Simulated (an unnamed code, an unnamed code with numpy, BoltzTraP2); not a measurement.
# KLuO2 (invented, CuAu-ordered zincblende type): deformation potentials from strained cells, part 2 of 2

Aim: how do the band edges of KLuO2 (invented, CuAu-ordered zincblende type) move and split under small strains? The cell was relaxed beforehand at this level; its volume lies 29.4 % under that of the starting entry.

unnamed code; DFT LDA, scalar-relativistic, plane waves, PAW.

So far. Step 5 (Strained cell: uniform, -0.5 %): The pressure is 1.07 GPa.

## (8) Strained cell: along z, +0.5 %

A stretch along z gives the potentials and stresses for that axis.

The cell differs from the one that the last finished run ended in (a 3.469 → 3.486 Å, c 6.002 → 6.032 Å).

Contents of input.yaml:

```yaml
crystal:
  lattice:
    - [3.4861215054, 0.0, 0.0]
    - [0.0, 3.4861215054, 0.0]
    - [0.0, 0.0, 6.0318566885]
  atoms:
    - { symbol: K, position: [0.0, 0.0, 0.0] }
    - { symbol: Lu, position: [0.5, 0.5, 0.5] }
    - { symbol: O, position: [0.0, 0.5, 0.3125161673] }
    - { symbol: O, position: [0.5, 0.0, 0.6874838327] }
kpoints:
  mp_grid: { grid: [6, 6, 4] }
hamiltonian:
  xc: lda
scf:
  occupations: { method: gaussian, width: 0.01 }
  n_extra_bands: 7
output:
  forces: true
  stress: true
  eigenvalues: true
  eigenstates: { kpoints: [[0.0, 0.0, 0.0], [0.5, 0.5, 0.0]] }
  write_potential: true
  volumetric_format: npy
relax:
  adjacent_minimum: "off"
  f_tol: 0.002
  max_steps: 30
```

Started as:

```
dft run input.yaml --threads 2 --pin off --max-ram 5120MiB --backend cpu --events-out ev --progress --plain --runs-dir out
```

Numbers of over 12 decimals in the logs are rounded to 6 here.

Log:

```text
[...]
Crystal: 4 atoms, lattice volume = 73.305 Å³
Basis set: ecut = 420 eV, 1409 PW (Γ)
Bands: 30, of which v1, the nominal top of the filled ones, is band 23 counted from 1 (22 counted from 0)
Symmetry: 8 space group operations
[...]
k-points: 30 of 144 (time reversal used)
[...]
k-point 29: bands = [... 19 lower, 5.5094, 6.0582, 6.2116, 6.2116, 11.0811, 11.0811, 11.6361, 13.7797, ... 3 higher]
--- Relaxed structure (3 steps of the walk, 3 accepted, 0 SCFs on fresh bases) ---
  F+E_penalty+E_count = -17105.24904303 eV   max|allowed force component| = 1.905e-5 eV/Å
  atoms:
    - { symbol: K, position: [0, 0.0, 0] }
    - { symbol: Lu, position: [0.5, 0.5, 0.5] }
    - { symbol: O, position: [0, 0.5, 0.312930] }
    - { symbol: O, position: [0.5, 0.0, 0.687070] }
[key lines of the parts left out:]
SCF converged after 4 iterations
Free energy (F): -17105.249043 eV
Fermi energy:    7.786691 eV
P = ⅓ Tr σ = -0.3606 GPa (-3.606 kbar)
```

Wall time 9.6 s (2 threads of AMD EPYC 9R45, shared host); peak memory 0.4 GiB; 11 s of CPU time.

From the run's Fermi level; bands 1 to 23 are filled. Levels at the listed points:

| k1 | k2 | k3 | band 21 (eV) | band 22 (eV) | band 23 (eV) | band 24 (eV) | band 25 (eV) | band 26 (eV) |
| --- | --- | --- | --- | --- | --- | --- | --- | --- |
| 0 | 0 | 0 | -2.376 | -1.38 | -1.38 | 1.38 | 3.861 | 4.883 |
| 0.5 | 0.5 | 0 | -1.584 | -1.584 | -1.388 | 3.369 | 3.369 | 3.907 |

## (9) Strained cell: along z, -0.5 %

The same strain reversed: the difference of the two runs gives the linear term.

The cell differs from the one that the last finished run ended in (c 6.032 → 5.972 Å).

input.yaml, as its differences from that of step 8:

```diff
@@ -4,3 +4,3 @@
     - [0.0, 3.4861215054, 0.0]
-    - [0.0, 0.0, 6.0318566885]
+    - [0.0, 0.0, 5.971838214]
   atoms:
```

Log:

```text
[...]
Crystal: 4 atoms, lattice volume = 72.576 Å³
Basis set: ecut = 420 eV, 1407 PW (Γ)
Bands: 30, of which v1, the nominal top of the filled ones, is band 23 counted from 1 (22 counted from 0)
Symmetry: 8 space group operations
[...]
k-points: 30 of 144 (time reversal used)
[...]
k-point 29: bands = [... 19 lower, 5.6141, 6.1627, 6.3277, 6.3277, 11.1777, 11.1777, 11.7743, 13.9212, ... 3 higher]
--- Relaxed structure (3 steps of the walk, 3 accepted, 0 SCFs on fresh bases) ---
  F+E_penalty+E_count = -17105.24893127 eV   max|allowed force component| = 1.715e-5 eV/Å
  atoms:
    - { symbol: K, position: [0, 0.0, 0.0] }
    - { symbol: Lu, position: [0.5, 0.5, 0.5] }
    - { symbol: O, position: [0, 0.5, 0.312110] }
    - { symbol: O, position: [0.5, 0.0, 0.687890] }
[key lines of the parts left out:]
SCF converged after 4 iterations
Free energy (F): -17105.248931 eV
Fermi energy:    7.908978 eV
P = ⅓ Tr σ = 0.3717 GPa (3.717 kbar)
```

The job ended after 8.1 s (2 threads; peak memory 0.4 GiB).

From the run's Fermi level; bands 1 to 23 are filled. Levels at the listed points:

| k1 | k2 | k3 | band 21 (eV) | band 22 (eV) | band 23 (eV) | band 24 (eV) | band 25 (eV) | band 26 (eV) |
| --- | --- | --- | --- | --- | --- | --- | --- | --- |
| 0 | 0 | 0 | -2.393 | -1.411 | -1.411 | 1.391 | 3.854 | 4.923 |
| 0.5 | 0.5 | 0 | -1.591 | -1.591 | -1.391 | 3.348 | 3.348 | 3.915 |

## (10) Deformation potentials

Levels of different cells share no zero. Differences between bands need none; single edges are taken against the potential at the nuclei and a deep semicore band.

This step: DFT LDA, scalar-relativistic, plane waves, PAW (unnamed code with numpy post-processing).

Numbers from this step:

```
modulus for uniform scaling (Voigt)     : 69.1 GPa
conduction volume potential             : -1.569 eV, from the deepest semicore band
valence volume potential                : 1.577 eV, from the deepest semicore band
longitudinal constants                  : 120.9, 120.9, 114.7 GPa, along x, y and z of the run's Cartesian frame, ions relaxed
effective acoustic potentials           : 1.62, 1.83 eV, electrons and holes, as the scattering model takes them: the volume part, with a shear part where a uniaxial potential or b and d were obtained; below cubic symmetry the r.m.s. over the strain directions that were run, each counted once
bulk modulus                            : 68.7 GPa
volume deformation potential of the gap : -3.145 eV, dE_gap/dlnV
pressure coefficient of the gap         : 48.7 meV/GPa
```

Central differences at +-0.005; hydro per unit volume strain; mean over a degenerate set; potential at the nuclei: smooth potential under a Gaussian of 0.2 Å, mean over atoms; neither reference gives absolute potentials. Deformation, by row:

| strain | band | point | kx (Å⁻¹) | ky (Å⁻¹) | kz (Å⁻¹) | dE/d(strain), from the electrostatic potential at the nuclei (eV) | the same from the deepest semicore band (eV) | lowest branch less the mean (eV) | highest branch less the mean (eV) |
| --- | --- | --- | --- | --- | --- | --- | --- | --- | --- |
| hydro | conduction | Γ | 0 | 0 | 0 | -1.735 | -1.569 | - | - |
| hydro | valence | M | -0.901 | -0.901 | 0 | 1.41 | 1.577 | - | - |
| xx | conduction | Γ | 0 | 0 | 0 | -2.379 | -1.478 | - | - |
| xx | valence | M | -0.901 | -0.901 | 0 | 1.657 | 2.559 | - | - |
| zz | conduction | Γ | 0 | 0 | 0 | -0.44 | -1.745 | - | - |
| zz | valence | M | -0.901 | -0.901 | 0 | 0.888 | -0.416 | - | - |

One per cent more volume, by uniform scaling, moves the gap of 2.78 eV by -31 meV.

## (11) Outcome

* modulus for uniform scaling (Voigt): 69.1 GPa
* conduction volume potential: -1.569 eV, from the deepest semicore band
* valence volume potential: 1.577 eV, from the deepest semicore band
* longitudinal constants: 120.9, 120.9, 114.7 GPa, along x, y and z of the run's Cartesian frame, ions relaxed
* effective acoustic potentials: 1.62, 1.83 eV, electrons and holes, as the scattering model takes them: the volume part, with a shear part where a uniaxial potential or b and d were obtained; below cubic symmetry the r.m.s. over the strain directions that were run, each counted once
* bulk modulus: 68.7 GPa
* volume deformation potential of the gap: -3.145 eV, dE_gap/dlnV
* pressure coefficient of the gap: 48.7 meV/GPa

**Reading.** The gap changes by -3.15 eV per unit of uniform volume strain, and by 49 meV per GPa of hydrostatic pressure. Uniform shrinking of the cell opens the gap. Differences between bands need no reference. Shifts of a single edge depend on the reference, and neither one used here is absolute. Spin–orbit coupling is left out, which can shift and split bands of the heavier elements. The structure was built on a prototype and is not known to exist; its stability against other structures was not tested. Heavy hole masses rest on level differences of a few meV, which the changing plane-wave count disturbs at this cutoff; they can be off by a quarter. Below cubic symmetry pressure strains the axes unequally, so the pressure coefficient is built from the potentials along the axes and differs from −a/B.

[Launcher and loader lines and one remark on files are left out of these logs.]

[Logs are printed without paths, hosts, clocks, repeated set-up lines and the standing remarks that a program may print on its own settings, such as how far it seeks lower states.]

[Hosts, paths, dates, database ids (printed as entryN), source tags and the programs' standing remarks are cut or masked in the printed files.]
